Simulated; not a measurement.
Computed results, one entry a study.

I(V) of Pt(100) / 5.5 Å vacuum / Fe(100). The cell holds 29 atoms: 13 Pt and 16 Fe. Its edges and angles: a = 2.773 Å, b = 2.773 Å, c = 66.002 Å, α = 90.0°, β = 90.0°, γ = 90.0°. It derives from Pt and Fe. Regions: left lead, 13 atoms (13 Pt); right lead, 16 atoms (16 Fe). Vacuum lies along c. The calculation used plane-wave DFT, PBE, PAW files, collinear spin; density and current solved under bias between two reservoirs (Landauer), atoms on ideal sites (and 1 further level or step), with cutoff 420 eV, 7×7×1 k-mesh, Fermi-Dirac occupations, smearing width 0.1 eV, left face Pt(100), right face Fe(100), gap 5.5 A, plane to plane, starting moments on Fe, summing to 48 μB in one of its runs. The conductance at 0 V is 2.1e13 S/m² and the current density at -0.6 V is -1.12e13 A/m². The current density at -0.3 V is -6.60e12 A/m², the current density at 0.3 V is 6.43e12 A/m² and the current density at 0.6 V is 1.81e13 A/m². The voltage drop at 0.6 V is 0.595 V. It took 1 run, 78 min in all on 4 threads of Arm Neoverse V1, shared host (the runs of this entry). The junction passes 1.8e13 A/m² at 0.6 V and has a conductance of 2.1e13 S/m² at 0 V. With 0.021 G0 per surface cell the junction is in the tunnelling regime. The run is spin-polarised, with a total moment of 38.54 μB a cell (absolute 40.36). The program's warnings: xc potential rough in thin density. Spin-orbit coupling is left out, which matters for Pt. One magnetic start was tried, and the two spins conduct in parallel without mixing.

[Hosts, paths, dates, database ids (printed as entryN), source tags and the programs' standing remarks are cut or masked in the printed files.]
